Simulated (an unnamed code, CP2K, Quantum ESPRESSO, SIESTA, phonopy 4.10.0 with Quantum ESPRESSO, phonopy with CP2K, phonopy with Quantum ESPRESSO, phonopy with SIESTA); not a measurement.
**SnHBr (P3m1): modes at Γ in several programs**

Wanted: relaxed cell and Γ modes of SnHBr (P3m1), from more than one program.

Program: Quantum ESPRESSO 7.5. Level of theory: DFT PBE, scalar-relativistic, plane waves, PseudoDojo norm-conserving pseudopotentials (first level). Results are calculated unless marked as measured.

The structure was built from a prototype and need not be the compound's stable phase.

### 1. The structure

It takes space group P3m1 (No. 156, trigonal). Conventional cell: a = 3.691 Å, b = 3.691 Å, c = 5.906 Å, α = 90.00°, β = 90.00°, γ = 120.00°. Nearest to Sn lie 3 H at 2.59 Å and 3 Br at 2.59 Å. Nearest to Br lie 3 Sn at 2.59 Å. H has 3 Sn at 2.59 Å nearest. Farther neighbours and most contacts between anions are not listed.

### 2. A probe with smearing

A cheap run with smearing and empty bands tells whether the crystal has a gap, which sets the smearing width and the k meshes later on.

This step: DFT PBE, scalar-relativistic, plane waves, PAW; PAW set soft_1 (unnamed code).

Input file input.yaml:

```yaml
crystal:
  lattice:
    - [3.69106131, 0.0, 0.0]
    - [-1.84553065, 3.19655286, 0.0]
    - [0.0, 0.0, 5.90569809]
  atoms:
    - { symbol: Sn, position: [0.0, 0.0, 0.0] }
    - { symbol: Br, position: [0.33333333, 0.66666667, 0.25] }
    - { symbol: H, position: [0.66666667, 0.33333333, 0.75] }
kpoints:
  mp_grid: { grid: [6, 6, 4] }
hamiltonian:
  xc: pbe
  pseudopotentials: { kind: paw, paw: { folder: soft_1 } }
scf:
  occupations: { method: gaussian, width: 0.1 }
output:
  forces: true
  stress: true
  eigenvalues: true
```

Started as:

```console
$ dft run input.yaml --threads 4 --pin off --max-ram 9216MiB --backend cpu --events-out ev --progress --plain --runs-dir out
```

Numbers of over 12 decimals in the logs are rounded to 6 here.

The log of the run:

```text
Engine: dft, aarch64-unknown-linux-gnu
Pseudopotentials: kind: paw
Pseudopotential: Sn, paw, valence charge 14, recommended cutoff 420 eV (normal), soft_1/Sn.paw
Pseudopotential: Br, paw, valence charge 7, recommended cutoff 420 eV (normal), soft_1/Br.paw
Pseudopotential: H, paw, valence charge 1, recommended cutoff 420 eV (normal), soft_1/H.paw
Functional definition: PBE
  parameter kappa = 0.804
  parameter beta = 0.066725
  exchange = pbe_x(kappa = kappa, mu = beta*pi^2/3)
  correlation = pbe_c(beta = beta)
Crystal: 3 atoms, lattice volume = 69.679 Å³
Basis set: ecut = 420 eV, 1387 PW (Γ), exchange–correlation on 50×50×80 points (8 copies of the dense FFT grid, shifted against one another)
Bands: 15, of which v1, the nominal top of the filled ones, is band 11 counted from 1 (10 counted from 0)
Symmetry: 6 space group operations
Space group: P3m1 (ITA 156), of the structure as read, at distance tolerance 4.1e-5 Å
[...]
E_ewald      = -1290.498796
  E_smearing   = -0.000000  (= −TS)
  E_closure    = -0.000000  (closes the sum)
  Σ components = -8822.024484   (vs F -8822.024484, Δ=0.00e0)
--- Forces (eV/Å), atoms counted from 1 ---
  atom   1  Sn    -0.00000000     0.00000000    -4.83372982
  atom   2  Br     0.00000000    -0.00000000     3.74570044
  atom   3  H      0.00000000    -0.00000000     1.08799231
  max |Σ_I F_I| component: 3.71e-5 eV/Å
--- Stress (GPa, compression-positive) ---
       16.613160       0.000000       0.000000
        0.000000      16.613160      -0.000000
        0.000000      -0.000000       9.194290
  P = ⅓ Tr σ = 14.1402 GPa (141.402 kbar)
--- Band table (eV; the first three rows and the last of 24) ---
  k-point 0: bands = [... 7 lower, 1.4912, 1.9827, 1.9827, 6.0308, 9.1102, 9.6270, 9.6270, 12.2782]
  k-point 1: bands = [... 7 lower, 1.9468, 1.9845, 1.9845, 5.6030, 9.0468, 9.6401, 9.6401, 12.2724]
  k-point 2: bands = [... 7 lower, 1.9862, 1.9862, 2.5095, 5.0482, 9.0067, 9.6533, 9.6533, 12.2871]
  k-point 23: bands = [... 7 lower, -0.6732, 0.5604, 3.1698, 3.5365, 8.4406, 9.3517, 9.8342, 12.9326]
[key lines of the parts left out:]
SCF converged after 9 iterations
Free energy (F): -8822.024484 eV
Fermi energy:    6.960084 eV
```

It took 0.77 s on 4 threads of Arm Neoverse V2, shared host; peak memory 0.33 GiB; 2.5 s of CPU time.

Worked out from the results:

```
pressure          : 14.14 GPa
gap on the k-mesh : 1.419 eV
volume per atom   : 23.23 Å³
```

A gap of 1.4 eV opens on this mesh, so the crystal is taken as an insulator; the start stands at 14 GPa.

### 3. Relaxing the cell, Quantum ESPRESSO PBE

A level has its own equilibrium cell, which is sought here; levels that aren't relaxed below take the first one's cell. Plane waves with PseudoDojo NC potentials: the basis doesn't move with the atoms and converges with the cutoff.

This step: DFT PBE, scalar-relativistic, plane waves, PseudoDojo norm-conserving pseudopotentials (Quantum ESPRESSO 7.5).

Input file relax.py:

```python
import os
import numpy as np
from ase.io import read, write
from ase.calculators.espresso import Espresso, EspressoProfile
from ase.constraints import FixSymmetry
from ase.optimize import BFGS
from ase.filters import FrechetCellFilter

def calculator(label):
    return Espresso(profile=EspressoProfile(command='mpirun -n 4 pw.x -nk 4', pseudo_dir=os.path.abspath('pseudo')), directory=label,
                    pseudopotentials={'Sn': 'Sn.upf', 'Br': 'Br.upf', 'H': 'H.upf'}, kpts=(9, 9, 4),
                    input_data=dict(ecutwfc=75.0, ecutrho=300.0, occupations='smearing', smearing='gaussian', degauss=0.002, conv_thr=1e-10,
                                    mixing_beta=0.7, electron_maxstep=200, tprnfor=True, tstress=True, disk_io='none'))

atoms = read('POSCAR')
atoms.set_constraint(FixSymmetry(atoms, symprec=1e-3))
atoms.calc = calculator('relax')
opt = BFGS(FrechetCellFilter(atoms), trajectory='relax.traj')
if not opt.run(fmax=0.002, steps=80):
    raise RuntimeError('relaxation not converged')
print('cell', atoms.cell.cellpar().round(4), 'volume per atom', round(atoms.get_volume() / len(atoms), 4))
```

Input file POSCAR:

```
Sn Br H 
 1.0000000000000000
     3.6910613099999998    0.0000000000000000    0.0000000000000000
    -1.8455306499999999    3.1965528600000002    0.0000000000000000
     0.0000000000000000    0.0000000000000000    5.9056980899999996
 Sn  Br  H  
   1   1   1
Direct
  0.0000000000000000  0.0000000000000000  0.0000000000000000
  0.3333333300000000  0.6666666700000001  0.2500000000000000
  0.6666666700000000  0.3333333300000000  0.7499999999999999
```

Started as:

```console
$ python relax.py
```

The log of the run:

```text
[banners, grids, parts of the stress and lines that vanish by symmetry left out]
[clock times left out]
Step          Energy          fmax
BFGS:    0    -2587.120067        4.869665
BFGS:    1    -2587.744134        3.378517
BFGS:    2    -2588.361110        1.070581
BFGS:    3    -2588.440685        0.805527
[...]
BFGS:   30    -2588.794473        0.002238
BFGS:   31    -2588.794478        0.001529
cell [  3.9203   3.9203   4.6931  90.      90.     120.    ] volume per atom 20.8216
```

Relaxation path (22 of 32):

```csv
step,energy less that of the first step (eV),largest force (eV/Å),volume (Å³)
1,0.0000,4.8697,69.68
2,-0.6241,3.3570,71.76
4,-1.3206,0.7891,77.47
5,-1.3614,0.7028,78.43
7,-1.4637,0.7290,79.20
8,-1.5345,0.5401,78.44
10,-1.5991,0.1406,75.43
11,-1.6020,0.0753,74.97
13,-1.6029,0.0348,75.01
14,-1.6035,0.0260,75.07
16,-1.6063,0.0485,75.16
17,-1.6073,0.0554,75.04
19,-1.6084,0.0806,74.56
20,-1.6101,0.1064,73.77
22,-1.6218,0.2918,67.20
23,-1.6288,0.3059,66.44
25,-1.6605,0.0698,59.81
26,-1.6726,0.0519,63.18
28,-1.6743,0.0114,62.40
29,-1.6744,0.0074,62.47
31,-1.6744,0.0026,62.50
32,-1.6744,0.0008,62.46
```

```csv
cell as run,before,after,change
a (Å),3.691,3.920,+6.2 %
b (Å),3.691,3.920,+6.2 %
c (Å),5.906,4.693,-20.5 %
volume (Å³/atom),23.23,20.82,-10.4 %
```

The atoms that moved most (Å, as changes of fractional coordinates times the final cell):

```csv
atom,dx,dy,dz,length
Sn1,0.000,0.000,-0.658,0.658
H3,0.000,0.000,0.332,0.332
Br2,0.000,0.000,0.327,0.327
```

Final coordinates:

```cif
data_structure
_symmetry_space_group_name_H-M 'P 1'
_symmetry_Int_Tables_number 1
_cell_length_a 3.9203
_cell_length_b 3.9203
_cell_length_c 4.6931
_cell_angle_alpha 90.000
_cell_angle_beta 90.000
_cell_angle_gamma 120.000
_cell_volume 62.46
loop_
_atom_site_label
_atom_site_type_symbol
_atom_site_fract_x
_atom_site_fract_y
_atom_site_fract_z
_atom_site_occupancy
Sn1 Sn 0.00000 0.00000 0.85977 1
Br2 Br 0.33333 0.66667 0.31959 1
H3 H 0.66667 0.33333 0.82064 1
```

Numbers from this step:

- volume per atom: 20.82 Å³

The cutoff is raised for this step, since the stress converges more slowly than the forces and a low one would shrink the cell.

### 4. Forces on displaced atoms, Quantum ESPRESSO PBE (own cell)

At the zone centre all cells move alike, so single atoms of the unit cell are moved, by 0.03 Å along the few directions that symmetry leaves unlike.

Input file forces.py:

```python
import os
import numpy as np
from ase.io import read, write
from ase.calculators.espresso import Espresso, EspressoProfile
from glob import glob

def calculator(label):
    return Espresso(profile=EspressoProfile(command='mpirun -n 4 pw.x -nk 4', pseudo_dir=os.path.abspath('pseudo')), directory=label,
                    pseudopotentials={'Sn': 'Sn.upf', 'Br': 'Br.upf', 'H': 'H.upf'}, kpts=(9, 9, 4),
                    input_data=dict(ecutwfc=64.0, ecutrho=256.0, occupations='smearing', smearing='gaussian', degauss=0.002, conv_thr=1e-10,
                                    mixing_beta=0.7, electron_maxstep=200, tprnfor=True, tstress=False, disk_io='none'))

forces = []
for name in sorted(glob('POSCAR-*')):
    atoms = read(name, format='vasp')
    atoms.calc = calculator(name.replace('POSCAR', 'disp'))
    forces.append(atoms.get_forces())
    print(name, 'energy', round(atoms.get_potential_energy(), 6), 'eV  largest force', round(float(abs(forces[-1]).max()), 5), 'eV/A', flush=True)
np.save('forces.npy', np.array(forces))
```

Input file POSCAR:

```
Sn Br H 
 1.0000000000000000
     3.9203471614011360    0.0000000000000000    0.0000000000000000
    -1.9601735807005682    3.3951202334275976    0.0000000000000000
     0.0000000000000000    0.0000000000000000    4.6930500999999998
 Sn  Br  H  
   1   1   1
Direct
  0.0000000000000000  0.0000000000000000 -0.1402278000000000
  0.3333333333333332  0.6666666666666665  0.3195887000000000
  0.6666666666666665  0.3333333333333333  0.8206392000000000
```

Input file displace.py:

```python
import phonopy
from phonopy.interface.calculator import read_crystal_structure, write_supercells_with_displacements

cell, info = read_crystal_structure('POSCAR', interface_mode='vasp')
ph = phonopy.Phonopy(cell, supercell_matrix=[1, 1, 1], primitive_matrix='P')
ph.generate_displacements(distance=0.03)
write_supercells_with_displacements('vasp', ph.supercell, ph.supercells_with_displacements)
ph.save('phonopy_disp.yaml')
print(len(ph.supercells_with_displacements), 'displaced supercells of', len(ph.supercell), 'atoms')
```

Started as:

```console
$ python displace.py
$ python forces.py
```

The log of the run:

```text
POSCAR-001 energy -2588.780877 eV  largest force 0.02134 eV/A
POSCAR-002 energy -2588.780943 eV  largest force 0.01437 eV/A
POSCAR-003 energy -2588.78053 eV  largest force 0.03002 eV/A
POSCAR-004 energy -2588.780527 eV  largest force 0.0324 eV/A
POSCAR-005 energy -2588.78054 eV  largest force 0.02888 eV/A
POSCAR-006 energy -2588.780469 eV  largest force 0.03487 eV/A
```

The largest force components lie between 0.014 and 0.035 eV/Å.

### 5. Force constants by phonopy, Quantum ESPRESSO PBE (own cell)

Forces over shifts give the constants, symmetry fills in the rest, and the drift of the forces is removed so that the acoustic modes vanish at Γ.

Input file phonons.py:

```python
import numpy as np
import phonopy

ph = phonopy.load('phonopy_disp.yaml', produce_fc=False, is_nac=False)
f = np.load('forces.npy')
ph.forces = f - f.mean(axis=1, keepdims=True)
ph.produce_force_constants()
ph.symmetrize_force_constants()
ph.run_qpoints([[0, 0, 0]])
print('THz', np.round(ph.qpoints.frequencies[0], 3))
ph.set_irreps([0, 0, 0], degeneracy_tolerance=0.05)
ph.show_irreps()
```

Started as:

```console
$ python phonons.py
```

The log of the run:

```text
THz [-1.544 -1.544 -0.    -0.     0.     1.826 14.662 14.662 18.432]

-------------------------------
  Irreducible representations
-------------------------------
q-point: [0. 0. 0.]
Point group: 3m
Point group at q-point: 3m

Original rotation matrices:

     1         2         3         4         5         6
 --------  --------  --------  --------  --------  --------
  1  0  0   0 -1  0  -1  1  0   0 -1  0  -1  1  0   1  0  0
  0  1  0   1 -1  0  -1  0  0  -1  0  0   0  1  0   1 -1  0
  0  0  1   0  0  1   0  0  1   0  0  1   0  0  1   0  0  1

Transformation matrix:

 1.000  0.000  0.000
 0.000  1.000  0.000
 0.000  0.000  1.000

Rotation matrices after transformation matrix:

     E        C3        C3        sgv       sgv       sgv
 --------  --------  --------  --------  --------  --------
  1  0  0   0 -1  0  -1  1  0   0 -1  0  -1  1  0   1  0  0
  0  1  0   1 -1  0  -1  0  0  -1  0  0   0  1  0   1 -1  0
  0  0  1   0  0  1   0  0  1   0  0  1   0  0  1   0  0  1

Character table:

  1 (  -1.544): E
    ( 2,   0.0) ( 1, 180.0) ( 1, 180.0) ( 0,   0.0) ( 0,   0.0) ( 0,   0.0)

  3 (  -0.000): Not found. Try adjusting tolerance value in IRREPS.
    ( 3,   0.0) ( 0,   0.0) ( 0,   0.0) ( 1,   0.0) ( 1,   0.0) ( 1,   0.0)

  6 (   1.826): A1
    ( 1,   0.0) ( 1,   0.0) ( 1,   0.0) ( 1,   0.0) ( 1,   0.0) ( 1,   0.0)

  7 (  14.662): E
    ( 2,   0.0) ( 1, 180.0) ( 1, 180.0) ( 0,   0.0) ( 0,   0.0) ( 0,   0.0)

  9 (  18.432): A1
    ( 1,   0.0) ( 1,   0.0) ( 1,   0.0) ( 1,   0.0) ( 1,   0.0) ( 1,   0.0)
```

Worked out from the results:

```
highest optical zone-centre mode (no LO-TO term) : 614.8 cm⁻¹
lowest optical zone-centre mode                  : -51.5 cm⁻¹
```

No LO-TO term; unit eigenvectors of the mass-weighted matrix. The modes at Γ (shares of kinetic energy by element, %) (negative means imaginary):

```csv
mode,frequency (cm⁻¹),Sn %,Br %,H %
1,-51.5,40,58,1
2,-51.5,40,58,1
3,0.0,59,40,1
4,0.0,59,40,1
5,0.0,59,40,1
6,60.9,40,59,0
7,489.1,0,2,98
8,489.1,0,2,98
9,614.8,0,1,99
```

Displacements in mode 1 (-51.5 cm⁻¹), the largest set to 1:
```
Sn1 -0.24 -0.50  0.00
Br2  0.35  0.73  0.00
H3   0.47  1.00  0.00
```

Displacements in mode 7 (489.1 cm⁻¹), the largest set to 1:
```
Sn1  0.00  0.00  0.00
Br2  0.00 -0.02  0.00
H3   0.00  1.00  0.00
```

The lowest optical mode at Γ is imaginary, 52i cm⁻¹.

### 6. Atoms to rest in the given cell, SIESTA PBE DZP

The cell is kept, and the atoms are brought to rest at this level, so that the force constants belong to its own geometry. Strictly confined atomic orbitals (DZP) keep the basis small; forces then carry an error of the basis and a ripple from the real-space grid.

This step: DFT PBE, numerical atomic orbitals (DZP), PseudoDojo norm-conserving pseudopotentials converted to PSML (SIESTA 5.4.2).

Input file relax.py:

```python
import os
import numpy as np
from ase.io import read, write
from ase.units import Rydberg
from ase.calculators.siesta import Siesta
from ase.calculators.siesta.parameters import Species
from ase.constraints import FixSymmetry
from ase.optimize import BFGS

def calculator(label):
    return Siesta(label='siesta', directory=label, command='mpirun -n 4 siesta < PREFIX.fdf > PREFIX.out', xc='PBE', basis_set='DZP',
                  energy_shift=0.002 * Rydberg, mesh_cutoff=800 * Rydberg, spin='non-polarized', pseudo_path=os.path.abspath('pseudo'), symlink_pseudos=True,
                  species=[Species(symbol=e, basis_set='DZP', pseudopotential=e + '.psml') for e in ['Sn', 'Br', 'H']],
                  fdf_arguments={'kgrid.MonkhorstPack': ['9 0 0 0.0', '0 9 0 0.0', '0 0 6 0.0'], 'SCF.DM.Tolerance': 1e-6, 'MaxSCFIterations': 200, 'SCF.MustConverge': True,
                                 'ElectronicTemperature': '0.01 eV', 'SCF.Mixer.Weight': 0.2, 'SCF.Mixer.History': 8, 'Diag.ParallelOverK': True,
                                 'Grid.CellSampling': ['0.5 0.5 0.0', '0.5 0.0 0.5', '0.0 0.5 0.5']})

atoms = read('POSCAR')
atoms.set_constraint(FixSymmetry(atoms, symprec=1e-3))
atoms.calc = calculator('relax')
opt = BFGS(atoms, trajectory='relax.traj')
if not opt.run(fmax=0.002, steps=80):
    raise RuntimeError('relaxation not converged')
print('cell', atoms.cell.cellpar().round(4), 'volume per atom', round(atoms.get_volume() / len(atoms), 4))
```

POSCAR is that of step 4.

Started as:

```console
$ python relax.py
```

The log of the run:

```text
[clock times left out]
Step          Energy          fmax
BFGS:    0    -2588.336092        0.195294
BFGS:    1    -2588.336931        0.189288
BFGS:    2    -2588.350305        0.053701
BFGS:    3    -2588.351061        0.050658
BFGS:    4    -2588.351227        0.047266
BFGS:    5    -2588.351314        0.043488
BFGS:    6    -2588.351528        0.036165
BFGS:    7    -2588.351764        0.023771
BFGS:    8    -2588.351916        0.006920
BFGS:    9    -2588.351945        0.001784
cell [  3.9203   3.9203   4.6931  90.      90.     120.    ] volume per atom 20.8216
```

The steps of the relaxation:

```csv
step,energy less that of the first step (eV),largest force (eV/Å)
1,0.0000,0.1953
2,-0.0008,0.1893
3,-0.0142,0.0537
4,-0.0150,0.0507
5,-0.0151,0.0473
6,-0.0152,0.0435
7,-0.0154,0.0362
8,-0.0157,0.0238
9,-0.0158,0.0069
10,-0.0159,0.0018
```

The atoms that moved most (Å):

```csv
atom,dx,dy,dz,length
Sn1,0.000,0.000,-0.126,0.126
Br2,0.000,0.000,0.065,0.065
H3,0.000,0.000,0.061,0.061
```

Final coordinates:

```cif
data_structure
_symmetry_space_group_name_H-M 'P 1'
_symmetry_Int_Tables_number 1
_cell_length_a 3.9203
_cell_length_b 3.9203
_cell_length_c 4.6931
_cell_angle_alpha 90.000
_cell_angle_beta 90.000
_cell_angle_gamma 120.000
_cell_volume 62.46
loop_
_atom_site_label
_atom_site_type_symbol
_atom_site_fract_x
_atom_site_fract_y
_atom_site_fract_z
_atom_site_occupancy
Sn1 Sn 0.00000 0.00000 0.83299 1
Br2 Br 0.33333 0.66667 0.33346 1
H3 H 0.66667 0.33333 0.83355 1
```

The free energy falls by 5.3 meV an atom, and the optimiser's largest gradient ends at 0.002 eV/Å.

### 7. Displaced cells, SIESTA PBE DZP

Input file forces.py:

```python
import os
import numpy as np
from ase.io import read, write
from ase.units import Rydberg
from ase.calculators.siesta import Siesta
from ase.calculators.siesta.parameters import Species
from glob import glob

def calculator(label):
    return Siesta(label='siesta', directory=label, command='mpirun -n 4 siesta < PREFIX.fdf > PREFIX.out', xc='PBE', basis_set='DZP',
                  energy_shift=0.002 * Rydberg, mesh_cutoff=800 * Rydberg, spin='non-polarized', pseudo_path=os.path.abspath('pseudo'), symlink_pseudos=True,
                  species=[Species(symbol=e, basis_set='DZP', pseudopotential=e + '.psml') for e in ['Sn', 'Br', 'H']],
                  fdf_arguments={'kgrid.MonkhorstPack': ['9 0 0 0.0', '0 9 0 0.0', '0 0 6 0.0'], 'SCF.DM.Tolerance': 1e-6, 'MaxSCFIterations': 200, 'SCF.MustConverge': True,
                                 'ElectronicTemperature': '0.01 eV', 'SCF.Mixer.Weight': 0.2, 'SCF.Mixer.History': 8, 'Diag.ParallelOverK': True,
                                 'Grid.CellSampling': ['0.5 0.5 0.0', '0.5 0.0 0.5', '0.0 0.5 0.5']})

forces = []
for name in sorted(glob('POSCAR-*')):
    atoms = read(name, format='vasp')
    atoms.calc = calculator(name.replace('POSCAR', 'disp'))
    forces.append(atoms.get_forces())
    print(name, 'energy', round(atoms.get_potential_energy(), 6), 'eV  largest force', round(float(abs(forces[-1]).max()), 5), 'eV/A', flush=True)
np.save('forces.npy', np.array(forces))
```

Input file POSCAR:

```
Sn Br H 
 1.0000000000000000
     3.9203471614011360    0.0000000000000000    0.0000000000000000
    -1.9601735807005682    3.3951202334275976    0.0000000000000000
     0.0000000000000000    0.0000000000000000    4.6930500999999998
 Sn  Br  H  
   1   1   1
Direct
  0.0000000000000000  0.0000000000000000 -0.1670074000000000
  0.3333333333333332  0.6666666666666665  0.3334578000000000
  0.6666666666666665  0.3333333333333333  0.8335515999999999
```

displace.py is that of step 4.

Started as:

```console
$ python displace.py
$ python forces.py
```

The log of the run:

```text
POSCAR-001 energy -2588.351597 eV  largest force 0.01546 eV/A
POSCAR-002 energy -2588.351515 eV  largest force 0.01919 eV/A
POSCAR-003 energy -2588.351195 eV  largest force 0.03773 eV/A
POSCAR-004 energy -2588.351212 eV  largest force 0.03681 eV/A
POSCAR-005 energy -2588.351139 eV  largest force 0.03732 eV/A
POSCAR-006 energy -2588.351206 eV  largest force 0.03444 eV/A
```

Hardware: 4 MPI ranks.

Numbers from this step:

```
net force left over, by displaced cell : 1.00e-4, 9.00e-5, 9.00e-5, 3.00e-5, 6.00e-5, 8.00e-5 eV/Å
```

The largest force components lie between 0.015 and 0.038 eV/Å.

(Part 1 of 2 ends here.)

[Host names and launcher messages were left out of these logs when they were recorded.]

[Logs are printed without paths, hosts, clocks, repeated set-up lines and the standing remarks that a program may print on its own settings, such as how far it seeks lower states.]

[Hosts, paths, dates, database ids (printed as entryN), source tags and the programs' standing remarks are cut or masked in the printed files.]
